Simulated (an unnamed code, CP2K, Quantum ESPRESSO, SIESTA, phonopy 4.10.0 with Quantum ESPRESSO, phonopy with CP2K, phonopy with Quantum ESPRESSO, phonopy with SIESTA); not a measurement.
# InGe (Pm-3m): zone-centre modes from displaced atoms

Is this structure of InGe (Pm-3m) stable at the zone centre, and do the programs agree?

Method: DFT PBE, scalar-relativistic, plane waves, PseudoDojo norm-conserving pseudopotentials (first level), in Quantum ESPRESSO 7.5.

The structure was built from a prototype and need not be the compound's stable phase.

### 1. Set-up

Symmetry: Pm-3m, No. 221, cubic system. The conventional cell has a = 3.497 Å, b = 3.497 Å, c = 3.497 Å, α = 90.00°, β = 90.00°, γ = 90.00°. Nearest to Ge lie 8 In at 3.03 Å. In has 8 Ge at 3.03 Å nearest. Farther neighbours are not listed.

### 2. A first look

A cheap run with smearing and empty bands tells whether the crystal has a gap, which sets the smearing width and the k meshes later on.

This step: DFT PBE, scalar-relativistic, plane waves, PAW; PAW set soft_1 (unnamed code).

The input, input.yaml:

```yaml
crystal:
  lattice:
    - [3.49659533, 0.0, 0.0]
    - [0.0, 3.49659533, 0.0]
    - [0.0, 0.0, 3.49659533]
  atoms:
    - { symbol: Ge, position: [0.0, 0.0, 0.0] }
    - { symbol: In, position: [0.5, 0.5, 0.5] }
kpoints:
  mp_grid: { grid: [6, 6, 6] }
hamiltonian:
  xc: pbe
  pseudopotentials: { kind: paw, paw: { folder: soft_1 } }
scf:
  occupations: { method: gaussian, width: 0.1 }
output:
  forces: true
  stress: true
  eigenvalues: true
```

Started as:

```console
> dft run input.yaml --threads 4 --pin off --max-ram 9216MiB --backend cpu --events-out ev --progress --plain --runs-dir out
```

Numbers of over 12 decimals in the logs are rounded to 6 here.

What it wrote:

```text
Engine: dft, aarch64-unknown-linux-gnu
Pseudopotentials: kind: paw
Pseudopotential: Ge, paw, valence charge 14, recommended cutoff 420 eV (normal), soft_1/Ge.paw
Pseudopotential: In, paw, valence charge 13, recommended cutoff 420 eV (normal), soft_1/In.paw
Functional definition: PBE
  parameter kappa = 0.804
  parameter beta = 0.066725
  exchange = pbe_x(kappa = kappa, mu = beta*pi^2/3)
  correlation = pbe_c(beta = beta)
Crystal: 2 atoms, lattice volume = 42.750 Å³
Basis set: ecut = 420 eV, 847 PW (Γ), exchange–correlation on 48×48×48 points (8 copies of the dense FFT grid, shifted against one another)
Bands: 18, of which v1, the nominal top of the filled ones, is band 14 counted from 1 (13 counted from 0)
Symmetry: 48 space group operations
Space group: Pm-3m (ITA 221), of the structure as read, at distance tolerance 3.5e-5 Å
k-points: 20 of 216
[...]
E_ewald      = -2733.486534
  E_smearing   = -0.002638  (= −TS)
  E_closure    = -0.000000  (closes the sum)
  Σ components = -9892.430983   (vs F -9892.430983, Δ=0.00e0)
--- Forces (eV/Å), atoms counted from 1 ---
  atom   1  Ge    -0.00000000     0.00000000     0.00000000
  atom   2  In     0.00000000    -0.00000000    -0.00000000
  max |Σ_I F_I| component: 3.41e-29 eV/Å
--- Stress (GPa, compression-positive) ---
        4.740021       0.000000      -0.000000
        0.000000       4.740021       0.000000
        0.000000       0.000000       4.740021
  P = ⅓ Tr σ = 4.7400 GPa (47.400 kbar)
--- Band table (eV; the first three rows and the last of 20) ---
  k-point 0: bands = [... 10 lower, -0.3843, 10.8525, 11.5939, 11.5939, 11.5939, 16.3847, 16.3847, 22.2842, ... 4 higher]
  k-point 1: bands = [... 10 lower, -0.0469, 8.3997, 11.9793, 11.9793, 12.7119, 16.6269, 18.4404, 20.6579, ... 4 higher]
  k-point 2: bands = [... 10 lower, 0.9334, 5.5831, 13.0511, 13.0511, 13.7362, 17.3182, 17.7086, 18.0085, ... 4 higher]
  k-point 19: bands = [... 10 lower, 5.1178, 10.0683, 10.0683, 10.0683, 10.0748, 11.0628, 11.0628, 11.0628, ... 4 higher]
[key lines of the parts left out:]
SCF converged after 6 iterations
Free energy (F): -9892.430983 eV
Fermi energy:    11.341512 eV
```

Run time: 1 s. Hardware: 4 threads of Arm Neoverse V1, shared host; peak memory 0.3 GiB; 2 s of CPU time.

Numbers from this step:

```yaml
pressure: 4.740 GPa
volume_per_atom: 21.38 Å³
gap_on_the_k_mesh: 0 eV
```

No gap opens on this mesh, so smearing is kept; the start stands at 4.7 GPa.

### 3. The level's own cell, Quantum ESPRESSO PBE

A level has its own equilibrium cell, which is sought here; levels that aren't relaxed below take the first one's cell. Plane waves with PseudoDojo NC potentials: the basis doesn't move with the atoms and converges with the cutoff.

This step: DFT PBE, scalar-relativistic, plane waves, PseudoDojo norm-conserving pseudopotentials (Quantum ESPRESSO 7.5).

The input, relax.py:

```python
import os
import numpy as np
from ase.io import read, write
from ase.calculators.espresso import Espresso, EspressoProfile
from ase.constraints import FixSymmetry
from ase.optimize import BFGS
from ase.filters import FrechetCellFilter

def calculator(label):
    return Espresso(profile=EspressoProfile(command='mpirun -n 4 pw.x -nk 4', pseudo_dir=os.path.abspath('pseudo')), directory=label,
                    pseudopotentials={'Ge': 'Ge.upf', 'In': 'In.upf'}, kpts=(12, 12, 12),
                    input_data=dict(ecutwfc=81.0, ecutrho=324.0, occupations='smearing', smearing='fd', degauss=0.00735, conv_thr=1e-10,
                                    mixing_beta=0.7, electron_maxstep=200, tprnfor=True, tstress=True, disk_io='none'))

atoms = read('POSCAR')
atoms.set_constraint(FixSymmetry(atoms, symprec=1e-3))
atoms.calc = calculator('relax')
opt = BFGS(FrechetCellFilter(atoms), trajectory='relax.traj')
if not opt.run(fmax=0.002, steps=80):
    raise RuntimeError('relaxation not converged')
print('cell', atoms.cell.cellpar().round(4), 'volume per atom', round(atoms.get_volume() / len(atoms), 4))
```

The input, POSCAR:

```
Ge In
 1.0000000000000000
     3.4965953299999999    0.0000000000000000    0.0000000000000000
     0.0000000000000000    3.4965953299999999    0.0000000000000000
     0.0000000000000000    0.0000000000000000    3.4965953299999999
 Ge  In 
   1   1
Direct
  0.0000000000000000  0.0000000000000000  0.0000000000000000
  0.5000000000000000  0.5000000000000000  0.5000000000000000
```

Started as:

```console
> python relax.py
```

What it wrote:

```text
[clock times left out]
Step          Energy          fmax
BFGS:    0    -4238.355870        0.650472
BFGS:    1    -4238.372287        0.526424
BFGS:    2    -4238.405719        0.050166
BFGS:    3    -4238.406069        0.004440
BFGS:    4    -4238.406073        0.000064
cell [ 3.591  3.591  3.591 90.    90.    90.   ] volume per atom 23.1536
```

Step by step:

| step | energy less that of the first step (eV) | volume (Å³) |
| --- | --- | --- |
| 1 | 0.0000 | 42.75 |
| 2 | -0.0164 | 43.35 |
| 3 | -0.0498 | 45.99 |
| 4 | -0.0502 | 46.28 |
| 5 | -0.0502 | 46.31 |

| conventional cell, symmetrised | before | after | change |
| --- | --- | --- | --- |
| a (Å) | 3.497 | 3.591 | +2.7 % |
| b (Å) | 3.497 | 3.591 | +2.7 % |
| c (Å) | 3.497 | 3.591 | +2.7 % |
| volume (Å³/atom) | 21.38 | 23.15 | +8.3 % |

The relaxed structure:

```
CELL_PARAMETERS angstrom
3.59100 0.00000 0.00000
0.00000 3.59100 0.00000
0.00000 0.00000 3.59100
ATOMIC_POSITIONS crystal
Ge 0.00000 0.00000 0.00000
In 0.50000 0.50000 0.50000
```

Numbers from this step:

| Quantity | Value |
| --- | --- |
| volume per atom | 23.15 Å³ |

The cutoff is raised for this step, since the stress converges more slowly than the forces and a low one would shrink the cell.

### 4. Forces on displaced atoms, Quantum ESPRESSO PBE (own cell)

At the zone centre all cells move alike, so single atoms of the unit cell are moved, by 0.03 Å along the few directions that symmetry leaves unlike.

The input, forces.py:

```python
import os
import numpy as np
from ase.io import read, write
from ase.calculators.espresso import Espresso, EspressoProfile
from glob import glob

def calculator(label):
    return Espresso(profile=EspressoProfile(command='mpirun -n 4 pw.x -nk 4', pseudo_dir=os.path.abspath('pseudo')), directory=label,
                    pseudopotentials={'Ge': 'Ge.upf', 'In': 'In.upf'}, kpts=(12, 12, 12),
                    input_data=dict(ecutwfc=70.0, ecutrho=280.0, occupations='smearing', smearing='fd', degauss=0.00735, conv_thr=1e-10,
                                    mixing_beta=0.7, electron_maxstep=200, tprnfor=True, tstress=False, disk_io='none'))

forces = []
for name in sorted(glob('POSCAR-*')):
    atoms = read(name, format='vasp')
    atoms.calc = calculator(name.replace('POSCAR', 'disp'))
    forces.append(atoms.get_forces())
    print(name, 'energy', round(atoms.get_potential_energy(), 6), 'eV  largest force', round(float(abs(forces[-1]).max()), 5), 'eV/A', flush=True)
np.save('forces.npy', np.array(forces))
```

The input, POSCAR:

```
Ge In
 1.0000000000000000
     3.5910039000000009    0.0000000000000000    0.0000000000000000
     0.0000000000000000    3.5910039000000009    0.0000000000000000
     0.0000000000000000    0.0000000000000000    3.5910039000000009
 Ge  In 
   1   1
Direct
  0.0000000000000000  0.0000000000000000  0.0000000000000000
  0.5000000000000000  0.5000000000000000  0.5000000000000000
```

The input, displace.py:

```python
import phonopy
from phonopy.interface.calculator import read_crystal_structure, write_supercells_with_displacements

cell, info = read_crystal_structure('POSCAR', interface_mode='vasp')
ph = phonopy.Phonopy(cell, supercell_matrix=[1, 1, 1], primitive_matrix='P')
ph.generate_displacements(distance=0.03)
write_supercells_with_displacements('vasp', ph.supercell, ph.supercells_with_displacements)
ph.save('phonopy_disp.yaml')
print(len(ph.supercells_with_displacements), 'displaced supercells of', len(ph.supercell), 'atoms')
```

Started as:

```console
> python displace.py
> python forces.py
```

What it wrote:

```text
POSCAR-001 energy -4238.392073 eV  largest force 0.0417 eV/A
POSCAR-002 energy -4238.392073 eV  largest force 0.04173 eV/A
```

The largest force component is 0.042 eV/Å.

### 5. Force constants by phonopy, Quantum ESPRESSO PBE (own cell)

Forces over shifts give the constants, symmetry fills in the rest, and the drift of the forces is removed so that the acoustic modes vanish at Γ.

The input, phonons.py:

```python
import numpy as np
import phonopy

ph = phonopy.load('phonopy_disp.yaml', produce_fc=False, is_nac=False)
f = np.load('forces.npy')
ph.forces = f - f.mean(axis=1, keepdims=True)
ph.produce_force_constants()
ph.symmetrize_force_constants()
ph.run_qpoints([[0, 0, 0]])
print('THz', np.round(ph.qpoints.frequencies[0], 3))
ph.set_irreps([0, 0, 0], degeneracy_tolerance=0.05)
ph.show_irreps()
```

Started as:

```console
> python phonons.py
```

What it wrote:

```text
THz [0.    0.    0.    2.764 2.764 2.764]

-------------------------------
  Irreducible representations
-------------------------------
q-point: [0. 0. 0.]
Point group: m-3m
Point group at q-point: m-3m

Original rotation matrices:

     1         2         3         4         5         6
 --------  --------  --------  --------  --------  --------
  1  0  0  -1  0  0   0 -1  0   0  1  0  -1  0  0   1  0  0
  0  1  0   0 -1  0   1  0  0  -1  0  0   0 -1  0   0  1  0
  0  0  1   0  0 -1   0  0  1   0  0 -1   0  0  1   0  0 -1

     7         8         9        10        11        12
 --------  --------  --------  --------  --------  --------
  0  1  0   0 -1  0   1  0  0  -1  0  0   0 -1  0   0  1  0
 -1  0  0   1  0  0   0 -1  0   0  1  0  -1  0  0   1  0  0
  0  0  1   0  0 -1   0  0 -1   0  0  1   0  0 -1   0  0  1

    13        14        15        16        17        18
 --------  --------  --------  --------  --------  --------
 -1  0  0   1  0  0   0  1  0   0 -1  0   0  0  1   0  0 -1
  0  1  0   0 -1  0   1  0  0  -1  0  0   1  0  0  -1  0  0
  0  0 -1   0  0  1   0  0 -1   0  0  1   0  1  0   0 -1  0

    19        20        21        22        23        24
 --------  --------  --------  --------  --------  --------
  0  0  1   0  0 -1   0  0  1   0  0 -1   0  0  1   0  0 -1
  0 -1  0   0  1  0  -1  0  0   1  0  0   0  1  0   0 -1  0
  1  0  0  -1  0  0   0 -1  0   0  1  0  -1  0  0   1  0  0

    25        26        27        28        29        30
 --------  --------  --------  --------  --------  --------
  0  0 -1   0  0  1   0  0 -1   0  0  1   0  0 -1   0  0  1
  1  0  0  -1  0  0   0 -1  0   0  1  0  -1  0  0   1  0  0
  0 -1  0   0  1  0  -1  0  0   1  0  0   0  1  0   0 -1  0

    31        32        33        34        35        36
 --------  --------  --------  --------  --------  --------
  0  0 -1   0  0  1   0  1  0   0 -1  0   1  0  0  -1  0  0
[...]
37        38        39        40        41        42
 --------  --------  --------  --------  --------  --------
[...]
43        44        45        46        47        48
 --------  --------  --------  --------  --------  --------
[...]
Transformation matrix:

 1.000  0.000  0.000
 0.000  1.000  0.000
 0.000  0.000  1.000

Rotation matrices after transformation matrix:

     E         i        C4        S4       C4^2       sgh
 --------  --------  --------  --------  --------  --------
[...]
C4        S4       C4^2       sgh       C2        sgd
 --------  --------  --------  --------  --------  --------
[...]
C4^2       sgh       C2        sgd       C3        S6
 --------  --------  --------  --------  --------  --------
[...]
C2        sgd       C3        S6        C4        S4
 --------  --------  --------  --------  --------  --------
[...]
C3        S6        C2        sgd       C3        S6
 --------  --------  --------  --------  --------  --------
[...]
C4        S4        C3        S6        C4        S4
 --------  --------  --------  --------  --------  --------
[...]
0  1  0   0 -1  0   0  0  1   0  0 -1   0  0  1   0  0 -1
  1  0  0  -1  0  0   1  0  0  -1  0  0   0 -1  0   0  1  0

    C3        S6        C2        sgd       C3        S6
 --------  --------  --------  --------  --------  --------
  0 -1  0   0  1  0  -1  0  0   1  0  0   0 -1  0   0  1  0
  0  0  1   0  0 -1   0  0  1   0  0 -1   0  0 -1   0  0  1
 -1  0  0   1  0  0   0  1  0   0 -1  0   1  0  0  -1  0  0

    C2        sgd       C3        S6        C4        S4
 --------  --------  --------  --------  --------  --------
 -1  0  0   1  0  0   0  1  0   0 -1  0   1  0  0  -1  0  0
  0  0 -1   0  0  1   0  0 -1   0  0  1   0  0 -1   0  0  1
  0 -1  0   0  1  0  -1  0  0   1  0  0   0  1  0   0 -1  0

Character table:

  1 (  -0.000): T1u
    ( 3,   0.0) ( 3, 180.0) ( 1,   0.0) ( 1, 180.0) ( 1, 180.0) ( 1,   0.0)
    ( 1,   0.0) ( 1, 180.0) ( 1, 180.0) ( 1,   0.0) ( 1, 180.0) ( 1,   0.0)
    ( 1, 180.0) ( 1,   0.0) ( 1, 180.0) ( 1,   0.0) ( 0,   0.0) ( 0,   0.0)
    ( 1, 180.0) ( 1,   0.0) ( 0,   0.0) ( 0,   0.0) ( 1,   0.0) ( 1, 180.0)
    ( 0,   0.0) ( 0,   0.0) ( 1, 180.0) ( 1,   0.0) ( 0,   0.0) ( 0,   0.0)
    ( 1,   0.0) ( 1, 180.0) ( 0,   0.0) ( 0,   0.0) ( 1,   0.0) ( 1, 180.0)
    ( 0,   0.0) ( 0,   0.0) ( 1, 180.0) ( 1,   0.0) ( 0,   0.0) ( 0,   0.0)
    ( 1, 180.0) ( 1,   0.0) ( 0,   0.0) ( 0,   0.0) ( 1,   0.0) ( 1, 180.0)

  4 (   2.764): T1u
    ( 3,   0.0) ( 3, 180.0) ( 1,   0.0) ( 1, 180.0) ( 1, 180.0) ( 1,   0.0)
    ( 1,   0.0) ( 1, 180.0) ( 1, 180.0) ( 1,   0.0) ( 1, 180.0) ( 1,   0.0)
    ( 1, 180.0) ( 1,   0.0) ( 1, 180.0) ( 1,   0.0) ( 0,   0.0) ( 0,   0.0)
    ( 1, 180.0) ( 1,   0.0) ( 0,   0.0) ( 0,   0.0) ( 1,   0.0) ( 1, 180.0)
    ( 0,   0.0) ( 0,   0.0) ( 1, 180.0) ( 1,   0.0) ( 0,   0.0) ( 0,   0.0)
    ( 1,   0.0) ( 1, 180.0) ( 0,   0.0) ( 0,   0.0) ( 1,   0.0) ( 1, 180.0)
    ( 0,   0.0) ( 0,   0.0) ( 1, 180.0) ( 1,   0.0) ( 0,   0.0) ( 0,   0.0)
    ( 1, 180.0) ( 1,   0.0) ( 0,   0.0) ( 0,   0.0) ( 1,   0.0) ( 1, 180.0)
```

Worked out from the results:

```yaml
highest_optical_zone_centre_mode_no_lo_to_term: 92.19 cm⁻¹
lowest_optical_zone_centre_mode: 92.19 cm⁻¹
```

No LO-TO term; unit eigenvectors of the mass-weighted matrix. The modes at Γ (shares of kinetic energy by element, %):

| mode | frequency (cm⁻¹) | symmetry | Ge % | In % |
| --- | --- | --- | --- | --- |
| 1 | 0.0 | T1u | 39 | 61 |
| 2 | 0.0 | T1u | 39 | 61 |
| 3 | 0.0 | T1u | 39 | 61 |
| 4 | 92.2 | T1u | 61 | 39 |
| 5 | 92.2 | T1u | 61 | 39 |
| 6 | 92.2 | T1u | 61 | 39 |

Displacements in mode 6 (92.2 cm⁻¹), the largest set to 1:
```
Ge1  0.00  0.00  1.00
In2  0.00  0.00 -0.63
```

The lowest optical mode at Γ lies at 92 cm⁻¹.

### 6. Relaxing the cell, CP2K PBE DZVP-MOLOPT-SR-GTH

A level has its own equilibrium cell, which is sought here; levels that aren't relaxed below take the first one's cell. Gaussian orbitals (DZVP-MOLOPT-SR-GTH) carry the states and a plane-wave grid the density; both limit the forces.

This step: DFT PBE, Gaussian and plane waves, DZVP-MOLOPT-SR-GTH basis, GTH pseudopotentials (CP2K 2026.2).

The input, relax.py:

```python
import os
import numpy as np
from ase.io import read, write
from ase.units import Rydberg
from ase.calculators.cp2k import CP2K
from ase.constraints import FixSymmetry
from ase.optimize import BFGS
from ase.filters import FrechetCellFilter

INP = '''&FORCE_EVAL
 &DFT
  &XC
   &XC_FUNCTIONAL PBE
   &END
  &END
  &MGRID
   REL_CUTOFF 60
  &END
  &QS
   EPS_DEFAULT 1E-12
  &END
  &KPOINTS
   SCHEME MONKHORST-PACK 12 12 12
   GAMMA_CENTERED T
  &END
  &SCF
   EPS_SCF 2E-8
   SCF_GUESS ATOMIC
   ADDED_MOS 8
   &DIAGONALIZATION
   &END
   &MIXING
    METHOD BROYDEN_MIXING
    ALPHA 0.2
    NBUFFER 10
   &END
   &SMEAR
    METHOD FERMI_DIRAC
    ELECTRONIC_TEMPERATURE 1160
   &END
  &END
 &END
&END'''

def calculator(label):
    return CP2K(command='mpirun -n 4 cp2k.psmp -s', label=label, xc=None, basis_set='DZVP-MOLOPT-SR-GTH', basis_set_file='BASIS_MOLOPT',
                potential_file='GTH_POTENTIALS', pseudo_potential='GTH-PBE', cutoff=800 * Rydberg, max_scf=200,
                stress_tensor=True, print_level='MEDIUM', inp=INP)

atoms = read('POSCAR')
atoms.set_constraint(FixSymmetry(atoms, symprec=1e-3))
atoms.calc = calculator('relax')
opt = BFGS(FrechetCellFilter(atoms), trajectory='relax.traj')
if not opt.run(fmax=0.002, steps=80):
    raise RuntimeError('relaxation not converged')
print('cell', atoms.cell.cellpar().round(4), 'volume per atom', round(atoms.get_volume() / len(atoms), 4))
```

POSCAR is that of step 4.

Started as:

```console
> python relax.py
```

What it wrote:

```text
[clock times left out]
Step          Energy          fmax
BFGS:    0    -1638.922594        0.111244
BFGS:    1    -1638.923084        0.094450
BFGS:    2    -1638.924368        0.001864
cell [ 3.61  3.61  3.61 90.   90.   90.  ] volume per atom 23.5221
```

Relaxation path:

| step | energy less that of the first step (eV) | volume (Å³) |
| --- | --- | --- |
| 1 | 0.0000 | 46.31 |
| 2 | -0.0005 | 46.42 |
| 3 | -0.0018 | 47.04 |

| conventional cell, symmetrised | before | after | change |
| --- | --- | --- | --- |
| a (Å) | 3.591 | 3.610 | +0.5 % |
| b (Å) | 3.591 | 3.610 | +0.5 % |
| c (Å) | 3.591 | 3.610 | +0.5 % |
| volume (Å³/atom) | 23.15 | 23.52 | +1.6 % |

The relaxed structure:

```xyz
2
Lattice="3.6100 0.0000 0.0000 0.0000 3.6100 0.0000 0.0000 0.0000 3.6100" Properties=species:S:1:pos:R:3 pbc="T T T"
Ge    0.0000    0.0000    0.0000
In    1.8050    1.8050    1.8050
```

Numbers from this step:

- volume per atom: 23.52 Å³

Its volume is 1.6 % above that of the first level.

### 7. Displaced cells, CP2K PBE DZVP-MOLOPT-SR-GTH (own cell)

The input, forces.py:

```python
import os
import numpy as np
from ase.io import read, write
from ase.units import Rydberg
from ase.calculators.cp2k import CP2K
from glob import glob

INP = '''&FORCE_EVAL
 &DFT
  &XC
   &XC_FUNCTIONAL PBE
   &END
  &END
  &MGRID
   REL_CUTOFF 60
  &END
  &QS
   EPS_DEFAULT 1E-12
  &END
  &KPOINTS
   SCHEME MONKHORST-PACK 12 12 12
   GAMMA_CENTERED T
  &END
  &SCF
   EPS_SCF 2E-8
   SCF_GUESS ATOMIC
   ADDED_MOS 8
   &DIAGONALIZATION
   &END
   &MIXING
    METHOD BROYDEN_MIXING
    ALPHA 0.2
    NBUFFER 10
   &END
   &SMEAR
    METHOD FERMI_DIRAC
    ELECTRONIC_TEMPERATURE 1160
   &END
  &END
 &END
&END'''

def calculator(label):
    return CP2K(command='mpirun -n 4 cp2k.psmp -s', label=label, xc=None, basis_set='DZVP-MOLOPT-SR-GTH', basis_set_file='BASIS_MOLOPT',
                potential_file='GTH_POTENTIALS', pseudo_potential='GTH-PBE', cutoff=800 * Rydberg, max_scf=200,
                stress_tensor=False, print_level='MEDIUM', inp=INP)

forces = []
for name in sorted(glob('POSCAR-*')):
    atoms = read(name, format='vasp')
    atoms.calc = calculator(name.replace('POSCAR', 'disp'))
    forces.append(atoms.get_forces())
    print(name, 'energy', round(atoms.get_potential_energy(), 6), 'eV  largest force', round(float(abs(forces[-1]).max()), 5), 'eV/A', flush=True)
    atoms.calc.close()
np.save('forces.npy', np.array(forces))
```

The input, POSCAR:

```
Ge In
 1.0000000000000000
     3.6099556999999995    0.0000000000000000    0.0000000000000000
     0.0000000000000000    3.6099556999999995    0.0000000000000000
     0.0000000000000000    0.0000000000000000    3.6099556999999995
 Ge  In 
   1   1
Direct
  0.0000000000000000  0.0000000000000000  0.0000000000000000
  0.4999999999999999  0.4999999999999999  0.4999999999999999
```

displace.py is that of step 4.

Started as:

```console
> python displace.py
> python forces.py
```

What it wrote:

```text
POSCAR-001 energy -1638.923842 eV  largest force 0.03511 eV/A
POSCAR-002 energy -1638.923837 eV  largest force 0.03511 eV/A
```

Numbers from this step:

```
net force left over, by displaced cell : 0, 5.00e-5 eV/Å
```

The largest force component is 0.035 eV/Å.

[end of part 1 of 2]

[Host names and launcher messages were left out of these logs when they were recorded.]

[Logs are printed without paths, hosts, clocks, repeated set-up lines and the standing remarks that a program may print on its own settings, such as how far it seeks lower states.]

[Hosts, paths, dates, database ids (printed as entryN), source tags and the programs' standing remarks are cut or masked in the printed files.]
